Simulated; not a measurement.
**Vibrations of species on W(110)**

Aim: bond lengths and vibrational modes of species bound on W(110).

Calculated with an electronic-structure code; DFT PBE, scalar-relativistic, plane waves, PAW; PAW set soft_1.

## (1) The bulk crystal behind the slab

It takes space group Im-3m (No. 229, cubic). Conventional cell: a = 3.170 Å, b = 3.170 Å, c = 3.170 Å, α = 90.00°, β = 90.00°, γ = 90.00°. Nearest to W lie 8 W at 2.75 Å.

## (2) Relaxation of the host

The host crystal is relaxed at the same level, and its volume sets the scale of the cells that follow.

input.yaml

```yaml
crystal:
  lattice:
    - [-1.585, 1.585, 1.585]
    - [1.585, -1.585, 1.585]
    - [1.585, 1.585, -1.585]
  atoms:
    - { symbol: W, position: [0.0, 0.0, 0.0] }
kpoints:
  mp_grid: { grid: [22, 22, 22] }
hamiltonian:
  xc: pbe
  pseudopotentials: { kind: paw, paw: { folder: soft_1 } }
scf:
  occupations: { method: methfessel_paxton, width: 0.15 }
output:
  forces: true
  stress: true
  eigenvalues: true
relax:
  adjacent_minimum: "off"
  f_tol: 0.002
  max_steps: 60
  cell: { stress_tol: 0.02 }
```

Started as:

```sh
> dft run input.yaml --threads 8 --pin off --max-ram 20480MiB --backend cpu --events-out ev --progress --plain --runs-dir out
```

Numbers of over 12 decimals in the logs are rounded to 6 here.

Log:

```text
The last accepted step is kept in <dir> (removed where the run ends without a failure and the disk answers)
Engine: dft, aarch64-unknown-linux-gnu
Pseudopotentials: kind: paw
Pseudopotential: W, paw, valence charge 14, recommended cutoff 420 eV (normal), soft_1/W.paw
Functional definition: PBE
  parameter kappa = 0.804
  parameter beta = 0.066725
  exchange = pbe_x(kappa = kappa, mu = beta*pi^2/3)
[...]
--- Relaxed structure (4 steps of the walk, 3 accepted, 1 SCFs on fresh bases) ---
  F+E_penalty+E_count = -10385.91896794 eV   max|allowed force component| = 0.000e0 eV/Å   (the final SCF, on the basis selected at the relaxed cell)
  cell:  # Å, volume = 16.1449 Å³
    - [-1.592179, 1.592179, 1.592179]
    - [1.592179, -1.592179, 1.592179]
    - [1.592179, 1.592179, -1.592179]
  atoms:
    - { symbol: W, position: [0.0, 0.0, 0.0] }
[key lines of the parts left out:]
SCF converged after 5 iterations
Free energy (F): -10385.918968 eV
Fermi energy:    21.956328 eV
P = ⅓ Tr σ = 0.0050 GPa (0.050 kbar)
```

It took 4.3 s on 8 threads of Arm Neoverse N1, shared host; peak memory 0.36 GiB.

Step by step:

| step | energy less that of the first step (eV) | largest force component (eV/Å) | pressure (GPa) | volume (Å³) |
| --- | --- | --- | --- | --- |
| 1 | 0.0000 | 0.0000 | 4.24 | 15.93 |
| 2 | 0.0181 | 0.0000 | -10.45 | 16.75 |
| 3 | -0.0027 | 0.0000 | -0.24 | 16.16 |
| 4 | -0.0027 | 0.0000 | 0.00 | 16.14 |
| 5* | -0.0028 | 0.0000 | 0.01 | 16.14 |

Relaxation steps marked * repeat the geometry before them on a plane-wave basis chosen anew for their cell, so energy and pressure can jump there. Relaxation step 2 was tried and not accepted.

| conventional cell, symmetrised | before | after | change |
| --- | --- | --- | --- |
| a (Å) | 3.170 | 3.184 | +0.5 % |
| b (Å) | 3.170 | 3.184 | +0.5 % |
| c (Å) | 3.170 | 3.184 | +0.5 % |
| volume (Å³/atom) | 15.93 | 16.14 | +1.4 % |

Final coordinates:

```xyz
1
Lattice="-1.5922 1.5922 1.5922 1.5922 -1.5922 1.5922 1.5922 1.5922 -1.5922" Properties=species:S:1:pos:R:3 pbc="T T T"
W     0.0000    0.0000    0.0000
```

This step gave:

* pressure: 0.005022 GPa
* volume per atom: 16.14 Å³
* gap on the k-mesh: 0 eV

The forces vanish by symmetry.

The cell grew by 1.4 % in volume.

## (3) Relaxation in the fixed cell: F at the threefold hollow site, 1 monolayer

The slab carries F at the threefold hollow site, 1 monolayer. Its plane takes the lattice constant of the bulk relaxed at this level. The lowest layers are held, and the other atoms relax. The program lengthens the typed cell of 23.0 Å along the normal to 39.7 Å, as its cut-off of the electrostatics needs, and moves no atom.

System of this step: F at the threefold hollow site, 1 monolayer on W(110). The cell holds 5 atoms: 4 W and 1 F. Its edges and angles: a = 3.184 Å, b = 2.758 Å, c = 39.668 Å, α = 90.0°, β = 90.0°, γ = 54.7°. It derives from W. Vacuum lies along c.

input.yaml

```yaml
crystal:
  lattice:
    - [3.1843584701, 0.0, 0.0]
    - [1.5921792351, 2.2516829784, 0.0]
    - [0.0, 0.0, 23.0017864838]
  atoms:
    - { symbol: W, position: [0.5, 0.0, 0.327539] }
    - { symbol: W, position: [0.0, 0.0, 0.42543] }
    - { symbol: W, position: [0.5, 0.0, 0.523322] }
    - { symbol: W, position: [0.0, 0.0, 0.621213] }
    - { symbol: F, position: [0.375, 0.25, 0.672461] }
  periodic: [true, true, false]
kpoints:
  mp_grid: { grid: [12, 12, 1] }
hamiltonian:
  xc: pbe
  pseudopotentials: { kind: paw, paw: { folder: soft_1 } }
scf:
  occupations: { method: methfessel_paxton, width: 0.15 }
output:
  forces: true
  eigenvalues: true
relax:
  adjacent_minimum: "off"
  f_tol: 0.003
  max_steps: 120
  constraints: [{ sites: [0, 1] }]
```

Log:

```text
Warning: crystal.periodic: the lattice vector that does not repeat stood 0.000° off the slab's normal, 23.002 Å along it as the deck builds it. The run solves the slab on a vector along the normal, 39.668 Å long, with every atom where it was (on the deck's vector they left 15.07 Å outside them, and the widest stretch free of ions among them is 2.25 Å). A fractional position that the run reports is one of the run's ce [...]
[...]
crystal.periodic: the lattice vector that does not repeat stood 0.000° off the slab's normal, 23.002 Å along it as the deck builds it. The run solves the slab on a vector along the normal, 39.668 Å long, with every atom where it was (on the deck's vector they left 15.07 Å outside them, and the widest stretch free of ions among them is 2.25 Å). A fractional position that the run reports is one of the run's cell, which [...]
[...]
Crystal: 5 atoms, lattice volume = 284.424 Å³
Basis set: ecut = 420 eV, 5623 PW (Γ), exchange–correlation on 48×40×540 points (8 copies of the dense FFT grid, shifted against one another)
Bands: 38, of which v1, the nominal top of the filled ones, is band 32 counted from 1 (31 counted from 0)
Symmetry: 2 space group operations
[...]
k-points: 43 of 144 (time reversal used)
[...]
SCF iter   1: F=—  HF=-42351.417687 eV  |F-HF|=—  |Δ(HF+E_count)|=         —  Δρ=3.93e-2  dr2=3.22e1  ethr=3.10e-3  ⟨swp⟩=12.6  Hψ=11770  notcnv=0
[...]
SCF iter  13: F=-42348.961838 eV  HF=-42348.961838 eV  |F-HF|=5.63e-9  |Δ(HF+E_count)|=   1.51e-8  S|Δr|=    0.00e0  Δρ=5.19e-7  dr2=1.42e-9  ethr=1.39e-10  ⟨swp⟩=4.5  Hψ=6439  notcnv=0
SCF 1 converged in 13 iterations: F = -42348.961838 eV  dr2 = 1.42e-9
[...]
relax step   1: F+E_penalty+E_count = -42348.96183794 eV  Δ(F+E_penalty+E_count) = +0.000e0 eV  max|allowed force component| = 5.089e0 eV/Å  Δτ_max = 0.0000 Å  (13 SCF iters, dr2 threshold 2.25e-7 eV, accepted)
[...]
SCF iter   1: F=—  HF=-42349.834976 eV  |F-HF|=—  |Δ(HF+E_count)|=         —  Δρ=1.13e-2  dr2=2.97e0  ethr=3.10e-3  ⟨swp⟩=7.1  Hψ=5832  notcnv=0  defer=24
[...]
SCF iter   6: F=-42349.686156 eV  HF=-42349.686174 eV  |F-HF|=1.74e-5  |Δ(HF+E_count)|=   3.53e-5  S|Δr|=    0.00e0  Δρ=4.69e-5  dr2=2.69e-5  ethr=1.59e-7  ⟨swp⟩=18.1  Hψ=11955  notcnv=0
SCF 2 converged in 6 iterations: F = -42349.686156 eV  dr2 = 2.69e-5
[...]
relax step   2: F+E_penalty+E_count = -42349.68615625 eV  Δ(F+E_penalty+E_count) = -7.243e-1 eV  max|allowed force component| = 9.772e-1 eV/Å  Δτ_max = 0.1944 Å  (6 SCF iters, dr2 threshold 1.00e-4 eV, accepted)
[...]
SCF iter   6: F=-42349.859489 eV  HF=-42349.859481 eV  |F-HF|=8.53e-6  |Δ(HF+E_count)|=   5.05e-5  S|Δr|=    0.00e0  Δρ=4.84e-5  dr2=1.73e-5  ethr=9.47e-8  ⟨swp⟩=19.3  Hψ=10865  notcnv=0
SCF 3 converged in 6 iterations: F = -42349.859489 eV  dr2 = 1.73e-5
relax step   3: F+E_penalty+E_count = -42349.85948939 eV  Δ(F+E_penalty+E_count) = -1.733e-1 eV  max|allowed force component| = 3.852e-1 eV/Å  Δτ_max = 0.1922 Å  (6 SCF iters, dr2 threshold 5.97e-5 eV, accepted)
[...]
relax step   4: F+E_penalty+E_count = -42349.88569942 eV  Δ(F+E_penalty+E_count) = -2.621e-2 eV  max|allowed force component| = 1.211e-1 eV/Å  Δτ_max = 0.1287 Å  (6 SCF iters, dr2 threshold 9.27e-6 eV, accepted)
[...]
relax step   5: F+E_penalty+E_count = -42349.88947912 eV  Δ(F+E_penalty+E_count) = -3.780e-3 eV  max|allowed force component| = 5.492e-2 eV/Å  Δτ_max = 0.0747 Å  (6 SCF iters, dr2 threshold 1.45e-6 eV, accepted)
[...]
relax step   6: F+E_penalty+E_count = -42349.88956597 eV  Δ(F+E_penalty+E_count) = -8.685e-5 eV  max|allowed force component| = 7.091e-3 eV/Å  Δτ_max = 0.0040 Å  (5 SCF iters, dr2 threshold 2.98e-7 eV, accepted)
SCF iter   1: F=—  HF=-42349.889512 eV  |F-HF|=—  |Δ(HF+E_count)|=         —  Δρ=3.34e-5  dr2=3.83e-5  ethr=1.78e-7  ⟨swp⟩=2.1  Hψ=2735  notcnv=0
[...]
SCF iter   5: F=-42349.889568 eV  HF=-42349.889568 eV  |F-HF|=3.98e-8  |Δ(HF+E_count)|=   9.53e-8  S|Δr|=    0.00e0  Δρ=4.53e-7  dr2=2.17e-9  ethr=1.43e-11  ⟨swp⟩=11.2  Hψ=9874  notcnv=0
SCF 7 converged in 5 iterations: F = -42349.889568 eV  dr2 = 2.17e-9
relax step   7: F+E_penalty+E_count = -42349.88956820 eV  Δ(F+E_penalty+E_count) = -2.227e-6 eV  max|allowed force component| = 2.439e-4 eV/Å  Δτ_max = 0.0006 Å  (5 SCF iters, accepted)
SCF converged after 5 iterations
[...]
Free energy (F): -42349.889568 eV
[...]
Internal energy: -42349.889841 eV  (E = F + TS)
E sigma→0 (E₀):  -42349.889636 eV
Entropy (-TS):   0.000273 eV (0.055 meV/atom)
Fermi energy:    -5.221095 eV
[...]
--- Forces (eV/Å), atoms counted from 1 ---
  atom   1  W      0.00000000     0.01225776     0.57316466
  atom   2  W     -0.00000000    -0.01231521    -0.57307853
  atom   3  W      0.00000000     0.00022520    -0.00023406
  atom   4  W     -0.00000000    -0.00024391    -0.00007873
  atom   5  F      0.00000000     0.00007676     0.00021626
  max |Σ_I F_I| component: 1.04e-5 eV/Å
--- Band table (eV; the first three rows and the last of 43) ---
  k-point 0: bands = [... 28 lower, -6.6565, -6.6460, -6.4463, -6.0652, -5.1431, -4.6751, -3.9278, -3.4533, ... 2 higher]
  k-point 1: bands = [... 28 lower, -6.6253, -6.4761, -6.3732, -6.1237, -5.6738, -4.7727, -4.7328, -4.2682, ... 2 higher]
  k-point 2: bands = [... 28 lower, -6.7124, -6.6749, -6.2722, -5.7910, -5.7868, -5.4588, -5.2135, -4.9092, ... 2 higher]
  k-point 42: bands = [... 28 lower, -6.9733, -6.7139, -6.2109, -5.8991, -4.9434, -4.1755, -3.5675, -3.0928, ... 2 higher]
--- Relaxed structure (7 steps of the walk, 7 accepted, 0 SCFs on fresh bases) ---
  F+E_penalty+E_count = -42349.88956820 eV   max|allowed force component| = 2.439e-4 eV/Å
  cell:  # Å, volume = 284.4236 Å³
    - [3.1843584701, -3.535522752937454e-11, 0.0]
    - [1.592179235075, 2.251683, 0.0]
    - [0.0, 0.0, 39.667644]
  atoms:
    - { symbol: W, position: [0.500000, 0.0, 0.189928] }
    - { symbol: W, position: [0.0, 0.0, 0.246691] }
    - { symbol: W, position: [0.502465, -0.00492987, 0.303624] }
    - { symbol: W, position: [0.019317, -0.038633, 0.358314] }
    - { symbol: F, position: [0.329933, 0.340134, 0.397668] }
```

Wall time 85 s (8 threads); peak memory 0.97 GiB.

This run has no spin polarisation although its electron count is odd.

The steps of the relaxation:

| step | energy less that of the first step (eV) | largest force component (eV/Å) |
| --- | --- | --- |
| 1 | 0.0000 | 5.0891 |
| 2 | -0.7243 | 0.9772 |
| 3 | -0.8977 | 0.3852 |
| 4 | -0.9239 | 0.1211 |
| 5 | -0.9276 | 0.0549 |
| 6 | -0.9277 | 0.0071 |
| 7 | -0.9277 | 0.0002 |

Forces are held to the 2 operations that the run works with; a distortion that breaks them can't arise in this run.

The atoms that moved most (Å):

| atom | dx | dy | dz | length |
| --- | --- | --- | --- | --- |
| F5 | 0.000 | 0.203 | 0.307 | 0.368 |
| W4 | 0.000 | -0.087 | -0.076 | 0.115 |
| W3 | 0.000 | -0.011 | 0.007 | 0.013 |

Final coordinates:

```cif
data_structure
_symmetry_space_group_name_H-M 'P 1'
_symmetry_Int_Tables_number 1
_cell_length_a 3.1844
_cell_length_b 2.7577
_cell_length_c 39.6676
_cell_angle_alpha 90.000
_cell_angle_beta 90.000
_cell_angle_gamma 54.736
_cell_volume 284.42
loop_
_atom_site_label
_atom_site_type_symbol
_atom_site_fract_x
_atom_site_fract_y
_atom_site_fract_z
_atom_site_occupancy
W1 W 0.50000 0.00000 0.18993 1
W2 W 0.00000 0.00000 0.24669 1
W3 W 0.50246 0.99507 0.30362 1
W4 W 0.01932 0.96137 0.35831 1
F5 F 0.32993 0.34013 0.39767 1
```

The largest force component left on a free atom is 0.24 meV/Å.

## (4) Modes of the chosen sites: F at the threefold hollow site, 1 monolayer

Only 2 sites are displaced (1 W and 1 F), with their periodic images, and all others stay at rest. This gives the modes that are localised on these sites for less work than the whole matrix.

input.yaml, the sections that differ from step 3:

```yaml
crystal:
  lattice:
    - [3.1843584701, 0.0, 0.0]
    - [1.5921792351, 2.2516829784, 0.0]
    - [0.0, 0.0, 39.6676443951]
  atoms:
    - { symbol: W, position: [0.5, 0.0, 0.1899276415] }
    - { symbol: W, position: [0.0, 0.0, 0.2466909788] }
    - { symbol: W, position: [0.5024649334, -0.0049298668, 0.3036242945] }
    - { symbol: W, position: [0.0193166808, -0.0386333615, 0.3583143665] }
    - { symbol: F, position: [0.3299330919, 0.3401338161, 0.3976677618] }
  periodic: [true, true, false]
output:
  eigenvalues: true
phonons:
  method: fd
  supercell: [1, 1, 1]
  displaced_sites: [3, 4]
  rigid_motions: translations
# kpoints, hamiltonian, scf: as in step 3
# relax: removed
```

Log:

```text
[...]
Crystal: 5 atoms, lattice volume = 284.424 Å³
Basis set: ecut = 420 eV, 5623 PW (Γ), exchange–correlation on 48×40×540 points (8 copies of the dense FFT grid, shifted against one another)
Bands: 38, of which v1, the nominal top of the filled ones, is band 32 counted from 1 (31 counted from 0)
Symmetry: 2 space group operations
k-points: 43 of 144 (time reversal used)
[...]
SCF iter   1: F=—  HF=-42351.844375 eV  |F-HF|=—  |Δ(HF+E_count)|=         —  Δρ=4.01e-2  dr2=1.39e1  ethr=3.10e-3  ⟨swp⟩=12.5  Hψ=11662  notcnv=0
[...]
SCF iter  13: F=-42349.889568 eV  HF=-42349.889568 eV  |F-HF|=1.47e-9  |Δ(HF+E_count)|=   1.05e-8  S|Δr|=    0.00e0  Δρ=1.15e-7  dr2=3.72e-11  ethr=1.00e-12  ⟨swp⟩=17.5  Hψ=13057  notcnv=0
SCF 1 converged in 13 iterations: F = -42349.889568 eV  dr2 = 3.72e-11
[...]
SCF iter   7: F=-42349.889543 eV  HF=-42349.889543 eV  |F-HF|=1.46e-10  |Δ(HF+E_count)|=  8.88e-10  S|Δr|=    0.00e0  Δρ=3.38e-8  dr2=3.90e-12  ethr=1.00e-12  ⟨swp⟩=11.7  Hψ=12166  notcnv=0
SCF 2 converged in 7 iterations: F = -42349.889543 eV  dr2 = 3.90e-12
[...]
SCF iter   5: F=-42349.889545 eV  HF=-42349.889545 eV  |F-HF|=3.64e-11  |Δ(HF+E_count)|=  8.73e-11  S|Δr|=    0.00e0  Δρ=1.12e-8  dr2=8.39e-13  ethr=1.00e-12  ⟨swp⟩=9.0  Hψ=9408  notcnv=0
SCF 3 converged in 5 iterations: F = -42349.889545 eV  dr2 = 8.39e-13
Symmetry: 1 space group operations
k-points: 74 of 144 (time reversal used)
[...]
SCF iter   9: F=-42349.889530 eV  HF=-42349.889530 eV  |F-HF|=5.82e-11  |Δ(HF+E_count)|=  6.55e-10  S|Δr|=    0.00e0  Δρ=1.14e-8  dr2=7.87e-13  ethr=1.00e-12  ⟨swp⟩=11.3  Hψ=20228  notcnv=0
SCF 4 converged in 9 iterations: F = -42349.889530 eV  dr2 = 7.87e-13
[...]
SCF iter   5: F=-42349.889530 eV  HF=-42349.889530 eV  |F-HF|=2.47e-10  |Δ(HF+E_count)|=  2.76e-10  S|Δr|=    0.00e0  Δρ=2.15e-8  dr2=2.28e-12  ethr=1.00e-12  ⟨swp⟩=11.4  Hψ=20156  notcnv=0
SCF 5 converged in 5 iterations: F = -42349.889530 eV  dr2 = 2.28e-12
[...]
SCF iter   8: F=-42349.889556 eV  HF=-42349.889556 eV  |F-HF|=8.00e-11  |Δ(HF+E_count)|=  8.80e-10  S|Δr|=    0.00e0  Δρ=1.80e-8  dr2=1.30e-12  ethr=1.00e-12  ⟨swp⟩=11.5  Hψ=11959  notcnv=0
SCF 6 converged in 8 iterations: F = -42349.889556 eV  dr2 = 1.30e-12
[...]
SCF iter   5: F=-42349.889556 eV  HF=-42349.889556 eV  |F-HF|=1.53e-10  |Δ(HF+E_count)|=    0.00e0  S|Δr|=    0.00e0  Δρ=1.82e-8  dr2=1.50e-12  ethr=1.00e-12  ⟨swp⟩=11.4  Hψ=11676  notcnv=0
SCF 7 converged in 5 iterations: F = -42349.889556 eV  dr2 = 1.50e-12
[...]
SCF iter   9: F=-42349.889550 eV  HF=-42349.889550 eV  |F-HF|=1.46e-10  |Δ(HF+E_count)|=  5.09e-11  S|Δr|=    0.00e0  Δρ=1.73e-8  dr2=6.09e-13  ethr=1.00e-12  ⟨swp⟩=9.1  Hψ=15904  notcnv=0
SCF 8 converged in 9 iterations: F = -42349.889550 eV  dr2 = 6.09e-13
[...]
SCF iter   5: F=-42349.889549 eV  HF=-42349.889549 eV  |F-HF|=1.46e-11  |Δ(HF+E_count)|=  1.46e-11  S|Δr|=    0.00e0  Δρ=1.50e-8  dr2=6.54e-13  ethr=1.00e-12  ⟨swp⟩=8.7  Hψ=15266  notcnv=0
SCF 9 converged in 5 iterations: F = -42349.889549 eV  dr2 = 6.54e-13
SCF converged after 13 iterations
[...]
Free energy (F): -42349.889568 eV
[...]
Internal energy: -42349.889841 eV  (E = F + TS)
E sigma→0 (E₀):  -42349.889636 eV
Entropy (-TS):   0.000273 eV (0.055 meV/atom)
Fermi energy:    -5.221140 eV
[...]
--- Forces (eV/Å), atoms counted from 1 ---
  atom   1  W      0.00000000     0.01225748     0.57315397
  atom   2  W     -0.00000000    -0.01231528    -0.57305428
  atom   3  W      0.00000000     0.00022722    -0.00024458
  atom   4  W     -0.00000000    -0.00024727    -0.00003272
  atom   5  F      0.00000000     0.00007746     0.00017681
  max |Σ_I F_I| component: 8.01e-7 eV/Å
--- Band table (eV; the first three rows and the last of 43) ---
  k-point 0: bands = [... 28 lower, -6.6566, -6.6460, -6.4463, -6.0652, -5.1431, -4.6752, -3.9279, -3.4533, ... 2 higher]
  k-point 1: bands = [... 28 lower, -6.6254, -6.4762, -6.3733, -6.1237, -5.6739, -4.7727, -4.7328, -4.2682, ... 2 higher]
  k-point 2: bands = [... 28 lower, -6.7125, -6.6750, -6.2722, -5.7910, -5.7869, -5.4589, -5.2135, -4.9093, ... 2 higher]
  k-point 42: bands = [... 28 lower, -6.9734, -6.7140, -6.2110, -5.8992, -4.9435, -4.1756, -3.5675, -3.0929, ... 2 higher]
--- Phonons: 8 displaced members + reference (amplitude 0.0025 Å, Σ member SCF iterations 53) ---
  symmetry images taken by strict's conditions (phonons.symmetry_images: auto; settled by no image being taken that strict refuses)
  force constants formed among 2 of 5 sites (W 3, F 4); the other 3 at rest. The modes move the named sites alone.
  the frequencies, the zero-point energy and the sums are of the block with the acoustic sum rule laid on its rows. Row sums over every site: 1.8e-4 eV/Å² at the most
  transpose residual: 1.4e-4 eV/Å²
  largest component of a force at the reference: 2.5e-4 eV/Å on a named site, 5.7e-1 eV/Å on a site at rest
  frequencies among the named sites at Γ of the cell (cm⁻¹): -147.87 68.95 71.45 114.52 207.88 478.42
  unstable modes among the named sites: 1
  frequencies as built, with no sum rule (cm⁻¹): -147.87 68.95 71.45 114.52 207.88 478.42
  zero-point energy: 0.058349 eV/cell   skipped modes (ω ≤ 0): 1, of them read as no rigid motion or as one in doubt: 1 (1.000e0 modes/cell left out, lowest -147.87 cm⁻¹)
  not written: the harmonic force-constant file, the file of eigenvectors (these modes' are written with the force constants), the density of states and the dispersion, which are of every site
```

Wall time 2.1 min (8 threads); peak memory 1.2 GiB.

The column dr2 measures how far the density is from self-consistency, as an energy; F and HF (Harris–Foulkes) agree once it is small.

The other atoms of the cell are at rest; shares are of the kinetic energy, a minus sign marks an imaginary mode, and where like sites share a mode the one named is one choice of several. Modes of the displaced sites:

| mode | frequency (cm⁻¹) | share of W (%) | share of F (%) | site with the largest share | its share (%) |
| --- | --- | --- | --- | --- | --- |
| 1 | -147.9 | 13 | 87 | F5 | 87 |
| 2 | 69.0 | 87 | 13 | W4 | 87 |
| 3 | 71.5 | 88 | 12 | W4 | 88 |
| 4 | 114.5 | 88 | 12 | W4 | 88 |
| 5 | 207.9 | 14 | 86 | F5 | 86 |
| 6 | 478.4 | 11 | 89 | F5 | 89 |

The highest mode of the block lies at 478.4 cm⁻¹; the acoustic sum rule moved it by 0.0 cm⁻¹. The block has 1 imaginary mode, 148i cm⁻¹, so this structure is not a minimum.

(Continued in part 2 of 2.)

[Logs are printed without paths, hosts, clocks, repeated set-up lines and the standing remarks that a program may print on its own settings, such as how far it seeks lower states.]

[Hosts, paths, dates, database ids (printed as entryN), source tags and the programs' standing remarks are cut or masked in the printed files.]
